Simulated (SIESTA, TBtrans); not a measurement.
# Transport through 1 layer of MgO(001) between ordered CoFe, Fe at both faces (100) leads (relaxed at zero bias, lead layers held), part 3 of 4

Which level of theory is enough for the transmission of 1 layer of MgO(001) between ordered CoFe, Fe at both faces (100) leads (relaxed at zero bias, lead layers held)? The current runs along the third cell vector; the first and last atoms are layers of the leads.

SIESTA 5.4.2 and TBtrans 5.4.2; PBE, numerical atomic orbitals (DZP), PseudoDojo norm-conserving files converted to PSML; other levels are named step by step (the session's first sound run).

So far. Step 3 (Bulk run of the lead): SIESTA lists orbital radii in bohr. The longest on the lead's atoms, 6.58 bohr, is 3.48 Å, so two such orbitals overlap up to 6.96 Å; the nearest atoms of layers two apart are 10.20 Å apart. The projectors of the pseudopotentials let the Hamiltonian reach a little farther than the overlap. Step 4 (The junction at zero bias, case PBE, DZP, periodic): This run is periodic; the leads' self-energies come in only at the next step.

**5. Transmission at zero bias, case PBE, DZP, periodic**

This step: PBE, numerical atomic orbitals (DZP), PseudoDojo norm-conserving files converted to PSML; Hamiltonian of the periodic cell between leads' self-energies (TBtrans 5.4.2).

With the Hamiltonian fixed, the transmission follows on an energy grid along the real axis; no further self-consistency is needed.

Input file TBT.fdf:

```
TS.Voltage 0 eV
TBT.HS DEV.TSHS
%block TBT.k
  18 0 0 0.0
  0 18 0 0.0
  0 0 1 0.0
%endblock TBT.k
%block TBT.Contour.line
  from -1.02 eV to 1.02 eV
  delta 0.04 eV
  method mid-rule
%endblock TBT.Contour.line
TBT.T.Bulk true
TBT.DOS.Gf true
TBT.T.Eig 0
TBT.Elecs.Eta 0.0001 eV
%include DEV.fdf
```

The run is started by

```sh
$ OMP_NUM_THREADS=1 mpirun -n 4 tbtrans TBT.fdf > periodic.tbt0.out
```

Output:

```text
[set-up: chosen lines alone; mixer, timer, moment and ruler lines and repeats of a warning are left out throughout]
                           *  WELCOME TO TBtrans  *
reinit: Reading from file TBT.fdf
reinit: System Label: DEV
tbt: Number of transport k-points = 164
tbt: Electronic temperature (reference)             =  300.0000 K
tbt: No applied bias
tbt:           >> Electrodes <<
tbt: >> Left
tbt:   Chemical shift                               =    0.000000 eV
tbt:   Electronic temperature                       =  300.000000 K
tbt:   Electrode self-energy imaginary Eta          =  0.1000E-03 eV
tbt: >> Right
tbt:   Chemical shift                               =    0.000000 eV
tbt:   Electronic temperature                       =  300.000000 K
tbt:   Electrode self-energy imaginary Eta          =  0.1000E-03 eV
ts:              >> TBtrans contour <<
 Left principal cell is perfect!
 Right principal cell is perfect!
Region (7): [A]-device
  [ 7 -- 13 ]
  [ 1 -- 6 ]
  [ 7 -- 10 ]
  [ 14 -- 19 ]
  [ 10 -- 13 ]
Region (3): [TRI] device region
tbt: [memory] sum of electrode and sparse: 8.813 MB
tbt: Estimated file size of DEV.TBT_UP.nc: 11.114 MB
[...]
Currents (ensure entire Fermi function window):
Left -> Right, V [V] / I [A]:  0.00000     V /  0.00000     A
Left -> Right, V [V] / P [W]:  0.00000     V /  0.00000     W
[...]
tbt: Estimated file size of DEV.TBT_DN.nc: 11.114 MB
[...]
Currents (ensure entire Fermi function window):
Left -> Right, V [V] / I [A]:  0.00000     V /  0.00000     A
Left -> Right, V [V] / P [W]:  0.00000     V /  0.00000     W
```

Elapsed: 11 min, on 4 MPI ranks of Arm Neoverse V1, shared host; peak memory 0.28 GiB.

Numbers from this step:

```yaml
transmission_of_spin_up: 0.3357
transmission_of_spin_down: 0.1047
open_channels_spin_up: 1.157
open_channels_spin_down: 0.7736
conductance: 0.2144 G₀
conductance_per_area: 2.04e14 S/m²
```

Each spin. The transmission by energy, zero at the Fermi level:

| energy (eV) | up | down |
| --- | --- | --- |
| -1.000 | 0.264 | 0.121 |
| -0.960 | 0.243 | 0.102 |
| -0.880 | 0.210 | 0.0661 |
| -0.840 | 0.209 | 0.0594 |
| -0.800 | 0.200 | 0.0530 |
| -0.720 | 0.210 | 0.0465 |
| -0.680 | 0.213 | 0.0439 |
| -0.640 | 0.216 | 0.0283 |
| -0.560 | 0.238 | 0.0287 |
| -0.520 | 0.239 | 0.0110 |
| -0.440 | 0.265 | 0.0179 |
| -0.400 | 0.287 | 0.00836 |
| -0.360 | 0.288 | 0.00846 |
| -0.280 | 0.300 | 0.00953 |
| -0.240 | 0.292 | 0.0136 |
| -0.200 | 0.290 | 0.0318 |
| -0.120 | 0.330 | 0.0658 |
| -0.080 | 0.338 | 0.0641 |
| -0.040 | 0.335 | 0.0557 |
| 0.000 | 0.336 | 0.105 |
| 0.040 | 0.332 | 0.111 |
| 0.080 | 0.331 | 0.141 |
| 0.120 | 0.341 | 0.137 |
| 0.200 | 0.332 | 0.175 |
| 0.240 | 0.357 | 0.227 |
| 0.280 | 0.353 | 0.192 |
| 0.360 | 0.371 | 0.216 |
| 0.400 | 0.363 | 0.226 |
| 0.440 | 0.361 | 0.223 |
| 0.520 | 0.344 | 0.200 |
| 0.560 | 0.345 | 0.193 |
| 0.600 | 0.366 | 0.249 |
| 0.640 | 0.364 | 0.247 |
| 0.680 | 0.352 | 0.288 |
| 0.720 | 0.351 | 0.252 |
| 0.800 | 0.353 | 0.347 |
| 0.840 | 0.344 | 0.281 |
| 0.880 | 0.343 | 0.263 |
| 0.960 | 0.353 | 0.319 |
| 1.000 | 0.351 | 0.313 |

At the mean Fermi level; k in fractions of b1, b2. Transmission by k, spin up, the first 40 of 164 rows:

| k1 | k2 | weight | t |
| --- | --- | --- | --- |
| -0.4444 | 0 | 0.006173 | 0.4116 |
| -0.3889 | 0 | 0.006173 | 0.09288 |
| -0.3333 | 0 | 0.006173 | 0.388 |
| -0.2778 | 0 | 0.006173 | 0.7016 |
| -0.2222 | 0 | 0.006173 | 0.9215 |
| -0.1667 | 0 | 0.006173 | 0.997 |
| -0.1111 | 0 | 0.006173 | 0.9554 |
| -0.05556 | 0 | 0.006173 | 0.8783 |
| 0 | 0 | 0.003086 | 0.8427 |
| 0.5 | 0 | 0.003086 | 7.50e-10 |
| -0.4444 | 0.05556 | 0.006173 | 0.2836 |
| -0.3889 | 0.05556 | 0.006173 | 0.1713 |
| -0.3333 | 0.05556 | 0.006173 | 0.4112 |
| -0.2778 | 0.05556 | 0.006173 | 0.6895 |
| -0.2222 | 0.05556 | 0.006173 | 0.9026 |
| -0.1667 | 0.05556 | 0.006173 | 0.9941 |
| -0.1111 | 0.05556 | 0.006173 | 0.9729 |
| -0.05556 | 0.05556 | 0.006173 | 0.9095 |
| 0 | 0.05556 | 0.006173 | 0.8783 |
| 0.05556 | 0.05556 | 0.006173 | 0.9095 |
| 0.1111 | 0.05556 | 0.006173 | 0.9729 |
| 0.1667 | 0.05556 | 0.006173 | 0.9941 |
| 0.2222 | 0.05556 | 0.006173 | 0.9026 |
| 0.2778 | 0.05556 | 0.006173 | 0.6895 |
| 0.3333 | 0.05556 | 0.006173 | 0.4112 |
| 0.3889 | 0.05556 | 0.006173 | 0.1713 |
| 0.4444 | 0.05556 | 0.006173 | 0.2836 |
| 0.5 | 0.05556 | 0.006173 | 0.8927 |
| -0.4444 | 0.1111 | 0.006173 | 0.1658 |
| -0.3889 | 0.1111 | 0.006173 | 0.0443 |
| -0.3333 | 0.1111 | 0.006173 | 0.1978 |
| -0.2778 | 0.1111 | 0.006173 | 0.09171 |
| -0.2222 | 0.1111 | 0.006173 | 0.8881 |
| -0.1667 | 0.1111 | 0.006173 | 0.9687 |
| -0.1111 | 0.1111 | 0.006173 | 0.9971 |
| -0.05556 | 0.1111 | 0.006173 | 0.9729 |
| 0 | 0.1111 | 0.006173 | 0.9554 |
| 0.05556 | 0.1111 | 0.006173 | 0.9729 |
| 0.1111 | 0.1111 | 0.006173 | 0.9971 |
| 0.1667 | 0.1111 | 0.006173 | 0.9687 |

Mulliken DOS an atom, spin up over height of the atomic layer and energy from the Fermi level.

Ten even steps from '0' (0.025 states/eV) to '9' (0.364 states/eV), each cell a mean:
```
330323
330323
340423
340423
340433
340433
340433
340433
340433
340433
340433
340433
340433
340433
230433
330433
330333
330333
330333
330333
540455
960798
```
Columns: height of the atomic layer (Å) from 9.29 to 17.9 (not evenly spaced); rows upwards: energy from the Fermi level (eV) from -1 to 1.

At the mean Fermi level; k in fractions of b1, b2. Transmission by k, spin down, the first 40 of 164 rows:

| k1 | k2 | weight | t |
| --- | --- | --- | --- |
| -0.4444 | 0 | 0.006173 | 0.215 |
| -0.3889 | 0 | 0.006173 | 0.3877 |
| -0.3333 | 0 | 0.006173 | 0.02057 |
| -0.2778 | 0 | 0.006173 | 5.15e-9 |
| -0.2222 | 0 | 0.006173 | 8.67e-8 |
| -0.1667 | 0 | 0.006173 | 0.01799 |
| -0.1111 | 0 | 0.006173 | 0.01318 |
| -0.05556 | 0 | 0.006173 | 0.05207 |
| 0 | 0 | 0.003086 | 0.03721 |
| 0.5 | 0 | 0.003086 | 0.06431 |
| -0.4444 | 0.05556 | 0.006173 | 0.3532 |
| -0.3889 | 0.05556 | 0.006173 | 0.425 |
| -0.3333 | 0.05556 | 0.006173 | 0.09789 |
| -0.2778 | 0.05556 | 0.006173 | 3.10e-9 |
| -0.2222 | 0.05556 | 0.006173 | 5.87e-9 |
| -0.1667 | 0.05556 | 0.006173 | 0.003862 |
| -0.1111 | 0.05556 | 0.006173 | 0.004239 |
| -0.05556 | 0.05556 | 0.006173 | 0.01918 |
| 0 | 0.05556 | 0.006173 | 0.05207 |
| 0.05556 | 0.05556 | 0.006173 | 0.01918 |
| 0.1111 | 0.05556 | 0.006173 | 0.004239 |
| 0.1667 | 0.05556 | 0.006173 | 0.003862 |
| 0.2222 | 0.05556 | 0.006173 | 5.87e-9 |
| 0.2778 | 0.05556 | 0.006173 | 3.10e-9 |
| 0.3333 | 0.05556 | 0.006173 | 0.09789 |
| 0.3889 | 0.05556 | 0.006173 | 0.425 |
| 0.4444 | 0.05556 | 0.006173 | 0.3532 |
| 0.5 | 0.05556 | 0.006173 | 0.2347 |
| -0.4444 | 0.1111 | 0.006173 | 0.9518 |
| -0.3889 | 0.1111 | 0.006173 | 0.7098 |
| -0.3333 | 0.1111 | 0.006173 | 0.8411 |
| -0.2778 | 0.1111 | 0.006173 | 6.79e-9 |
| -0.2222 | 0.1111 | 0.006173 | 1.96e-9 |
| -0.1667 | 0.1111 | 0.006173 | 0.002083 |
| -0.1111 | 0.1111 | 0.006173 | 0.01856 |
| -0.05556 | 0.1111 | 0.006173 | 0.004239 |
| 0 | 0.1111 | 0.006173 | 0.01318 |
| 0.05556 | 0.1111 | 0.006173 | 0.004239 |
| 0.1111 | 0.1111 | 0.006173 | 0.01856 |
| 0.1667 | 0.1111 | 0.006173 | 0.002083 |

Mulliken DOS an atom, spin down over height of the atomic layer and energy from the Fermi level.

Values in states/eV, 22 rows by 6 columns, each cell a mean:
```
1.2 1.2 0.0 1.2 1.2 1.4
1.5 1.3 0.0 1.2 1.5 1.8
1.8 1.2 0.1 1.2 1.8 2.2
1.6 1.2 0.1 1.2 1.6 1.7
2.1 1.5 0.1 1.5 2.2 2.0
1.6 1.2 0.0 1.3 1.6 2.0
1.2 1.2 0.1 1.2 1.1 1.8
0.8 1.2 0.1 1.1 0.7 1.6
0.6 1.1 0.0 1.1 0.5 1.3
0.4 1.0 0.0 1.0 0.3 1.1
0.2 0.8 0.0 0.8 0.2 0.5
0.1 0.6 0.0 0.6 0.1 0.4
0.1 0.4 0.0 0.4 0.1 0.3
0.0 0.2 0.0 0.2 0.0 0.1
0.0 0.2 0.0 0.1 0.0 0.1
0.8 3.5 0.3 4.8 1.5 3.2
0.0 0.1 0.0 0.1 0.0 0.1
0.0 0.1 0.0 0.1 0.0 0.1
0.1 0.1 0.0 0.1 0.1 0.1
0.3 0.1 0.0 0.1 0.3 0.1
0.4 0.2 0.0 0.2 0.4 0.1
0.5 0.2 0.0 0.2 0.5 0.1
```
Columns: height of the atomic layer (Å) from 9.29 to 17.9 (not evenly spaced); rows upwards: energy from the Fermi level (eV) from -1 to 1.

Each spin. The open channels of the lead by energy, zero at the Fermi level:

| energy (eV) | up | down |
| --- | --- | --- |
| -1.000 | 1.20 | 0.986 |
| -0.920 | 0.987 | 0.863 |
| -0.800 | 0.928 | 0.875 |
| -0.720 | 0.941 | 0.567 |
| -0.600 | 0.978 | 0.210 |
| -0.520 | 0.978 | 0.173 |
| -0.440 | 1.00 | 0.160 |
| -0.320 | 1.09 | 0.194 |
| -0.240 | 1.11 | 0.299 |
| -0.160 | 1.10 | 0.373 |
| -0.040 | 1.13 | 0.595 |
| 0.000 | 1.16 | 0.774 |
| 0.040 | 1.16 | 0.866 |
| 0.160 | 1.14 | 1.79 |
| 0.240 | 1.19 | 2.01 |
| 0.320 | 1.17 | 2.26 |
| 0.440 | 1.24 | 2.45 |
| 0.520 | 1.22 | 2.43 |
| 0.600 | 1.23 | 2.44 |
| 0.720 | 1.23 | 2.22 |
| 0.800 | 1.23 | 2.32 |
| 0.920 | 1.21 | 1.78 |
| 1.000 | 1.23 | 1.66 |

Each spin; device region. The density of states by energy, zero at the Fermi level; read off at these points; values in states/eV:

| energy (eV) | up | down |
| --- | --- | --- |
| -1.000 | 1.95 | 1.57 |
| -0.920 | 1.19 | 1.41 |
| -0.800 | 0.817 | 1.03 |
| -0.720 | 0.781 | 0.493 |
| -0.600 | 0.772 | 0.244 |
| -0.520 | 0.759 | 0.214 |
| -0.440 | 0.761 | 32.9 |
| -0.360 | 0.936 | 0.390 |
| -0.320 | 0.740 | 0.507 |
| -0.240 | 0.759 | 0.714 |
| -0.200 | 1.15 | 0.654 |
| -0.160 | 0.779 | 1.56 |
| -0.040 | 0.819 | 1.52 |
| 0.000 | 0.838 | 3.79 |
| 0.040 | 0.836 | 1.87 |
| 0.160 | 0.793 | 4.27 |
| 0.240 | 0.814 | 4.65 |
| 0.320 | 0.803 | 5.53 |
| 0.440 | 0.841 | 6.52 |
| 0.520 | 0.790 | 8.44 |
| 0.560 | 0.954 | 8.17 |
| 0.600 | 0.828 | 11.1 |
| 0.720 | 0.785 | 7.35 |
| 0.800 | 0.823 | 7.35 |
| 0.920 | 0.794 | 7.02 |
| 1.000 | 0.806 | 5.87 |

The conductance is 0.214 G0. By hand: With G0 = 2e²/h = 77.48 µS, G = 0.214 × 77.48 µS = 16.6 µS, a resistance of 60.2 kΩ a cell. Per area that is a resistance of 0.00491 Ω µm².

**6. The junction at zero bias, case basis SZP**

This step: PBE, numerical atomic orbitals (SZP), PseudoDojo norm-conserving files converted to PSML; periodic run of the junction (SIESTA 5.4.2).

Changed here: basis SZP. A smaller basis is cheaper as a rule and a larger one more complete; the conductance shows what that is worth. The electrode was run again at this level first.

Input file DEV.fdf:

```
SystemLabel DEV
NumberOfAtoms 19
NumberOfSpecies 4
%block ChemicalSpeciesLabel
  1 27 Co
  2 26 Fe
  3 8 O
  4 12 Mg
%endblock ChemicalSpeciesLabel
LatticeConstant 1.0 Ang
%block LatticeVectors
  2.857000 0.000000 0.000000
  0.000000 2.857000 0.000000
  0.000000 0.000000 27.156000
%endblock LatticeVectors
AtomicCoordinatesFormat Ang
%block AtomicCoordinatesAndAtomicSpecies
  0.000000 0.000000 0.714250 1
  1.428500 1.428500 2.142750 2
  0.000000 0.000000 3.571250 1
  1.428500 1.428500 4.999750 2
  0.000000 0.000000 6.428250 1
  1.428500 1.428500 7.856750 2
  0.000000 -0.000000 9.290051 1
  1.428500 1.428500 10.640896 2
  1.428500 1.428500 12.856390 3
  0.000000 0.000000 12.893400 4
  1.428500 1.428500 15.095254 2
  0.000000 0.000000 16.433806 1
  1.428500 1.428500 17.878551 2
  0.000000 0.000000 19.299250 1
  1.428500 1.428500 20.727750 2
  0.000000 0.000000 22.156250 1
  1.428500 1.428500 23.584750 2
  0.000000 0.000000 25.013250 1
  1.428500 1.428500 26.441750 2
%endblock AtomicCoordinatesAndAtomicSpecies
%block DM.InitSpin
  1 1.80
  2 2.60
  3 1.80
  4 2.60
  5 1.80
  6 2.60
  7 1.80
  8 2.60
  11 2.60
  12 1.80
  13 2.60
  14 1.80
  15 2.60
  16 1.80
  17 2.60
  18 1.80
  19 2.60
%endblock DM.InitSpin
XC.Functional GGA
XC.Authors PBE
PAO.BasisSize SZP
PAO.EnergyShift 0.01 Ry
PAO.SplitNorm 0.15
Mesh.Cutoff 300 Ry
ElectronicTemperature 300 K
Spin polarized
MaxSCFIterations 200
SCF.MustConverge true
SCF.DM.Tolerance 0.0001
SCF.H.Tolerance 0.001 eV
SCF.Mixer.Method Pulay
SCF.Mixer.Weight 0.05
SCF.Mixer.History 10
WriteMullikenPop 1
%block kgrid.MonkhorstPack
  10 0 0 0.0
  0 10 0 0.0
  0 0 2 0.0
%endblock kgrid.MonkhorstPack
%block TS.Elecs
  Left
  Right
%endblock TS.Elecs
%block TS.Elec.Left
  HS ELEC.TSHS
  DM-init bulk
  chemical-potential Left
  semi-inf-direction -A3
  electrode-position 1
  bulk true
  Eta 0.0001 eV
  Out-of-core true
  tbt.Out-of-core false
%endblock TS.Elec.Left
%block TS.Elec.Right
  HS ELEC.TSHS
  DM-init bulk
  chemical-potential Right
  semi-inf-direction +A3
  electrode-position end -1
  bulk true
  Eta 0.0001 eV
  Out-of-core true
  tbt.Out-of-core false
%endblock TS.Elec.Right
%block TS.ChemPots
  Left
  Right
%endblock TS.ChemPots
%block TS.ChemPot.Left
  mu V/2
  contour.eq
    begin
      C-Left
      T-Left
    end
%endblock TS.ChemPot.Left
%block TS.Contour.C-Left
  part circle
  from -120.0 eV + V/2 to -10 kT + V/2
  points 40
  method g-legendre
%endblock TS.Contour.C-Left
%block TS.Contour.T-Left
  part tail
  from prev to inf
  points 10
  method g-fermi
%endblock TS.Contour.T-Left
%block TS.ChemPot.Right
  mu -V/2
  contour.eq
    begin
      C-Right
      T-Right
    end
%endblock TS.ChemPot.Right
%block TS.Contour.C-Right
  part circle
  from -120.0 eV - V/2 to -10 kT - V/2
  points 40
  method g-legendre
%endblock TS.Contour.C-Right
%block TS.Contour.T-Right
  part tail
  from prev to inf
  points 10
  method g-fermi
%endblock TS.Contour.T-Right
TS.Elecs.Neglect.Principal true
TS.Contours.Eq.Pole 2.5 eV
%block TS.Contours.nEq
  neq
%endblock TS.Contours.nEq
%block TS.Contour.nEq.neq
  part line
  from -|V|/2 - 5 kT to |V|/2 + 5 kT
  delta 0.02 eV
  method mid-rule
%endblock TS.Contour.nEq.neq
Diag.ParallelOverK true
SaveElectrostaticPotential true
DM.UseSaveDM true
SolutionMethod diagon
TS.HS.Save true
```

The run is started by

```sh
$ OMP_NUM_THREADS=1 mpirun -n 4 siesta DEV.fdf > szp.scf0.out
```

Output:

```text
[...]
initatomlists: Number of atoms, orbitals, and projectors:     19   238   327
siesta: k-grid: Number of k-points = 116
Attempting to read DM from file... Failed...
InitMesh: MESH = 30 x 30 x 288 = 259200
[...]
iscf     Eharris(eV)        E_KS(eV)     FreeEng(eV)     dDmax    Ef(eV) dHmax(eV)
[...]
scf:   32   -66050.259144   -66050.259134   -66050.284306  0.000048 -3.226432  0.002875
   scf:   33   -66050.259140   -66050.259137   -66050.284307  0.000015 -3.226433  0.001642
   scf:   34   -66050.259150   -66050.259144   -66050.284307  0.000034 -3.226375  0.001652
   scf:   35   -66050.259153   -66050.259148   -66050.284307  0.000023 -3.226361  0.000954
[...]
SCF Convergence by DM+H criterion
max |DM_out - DM_in|         :     0.0000225369
max |H_out - H_in|      (eV) :     0.0009535636
SCF cycle converged after 35 iterations
siesta:         Total =  -66050.259148
siesta:         Fermi =      -3.226361
Job completed
```

Elapsed: 2.9 min, on 4 MPI ranks; peak memory 0.94 GiB.

Numbers from this step:

| Item | Value |
| --- | --- |
| free energy | -66050.2843 eV |
| Fermi energy | -3.226 eV |
| orbitals | 238 |

Mulliken moment by atom:

| atom | Mulliken moment (μB) |
| --- | --- |
| Co1 | 1.78 |
| Fe2 | 2.95 |
| Co3 | 1.78 |
| Fe4 | 2.95 |
| Co5 | 1.77 |
| Fe6 | 2.92 |
| Co7 | 1.76 |
| Fe8 | 3.06 |
| O9 | 0.07 |
| Mg10 | -0.13 |
| Fe11 | 3.05 |
| Co12 | 1.77 |
| Fe13 | 2.92 |
| Co14 | 1.78 |
| Fe15 | 2.95 |
| Co16 | 1.78 |
| Fe17 | 2.95 |
| Co18 | 1.78 |
| Fe19 | 2.95 |

The largest force on an atom between the electrode layers is 0.41 eV/Å.

[end of part 3 of 4]

[Logs are printed without paths, hosts, clocks, repeated set-up lines and the standing remarks that a program may print on its own settings, such as how far it seeks lower states.]

[Hosts, paths, dates, database ids (printed as entryN), source tags and the programs' standing remarks are cut or masked in the printed files.]

[The hand estimate by Mott's formula is printed only where it lies within 25 % of the full integral.]
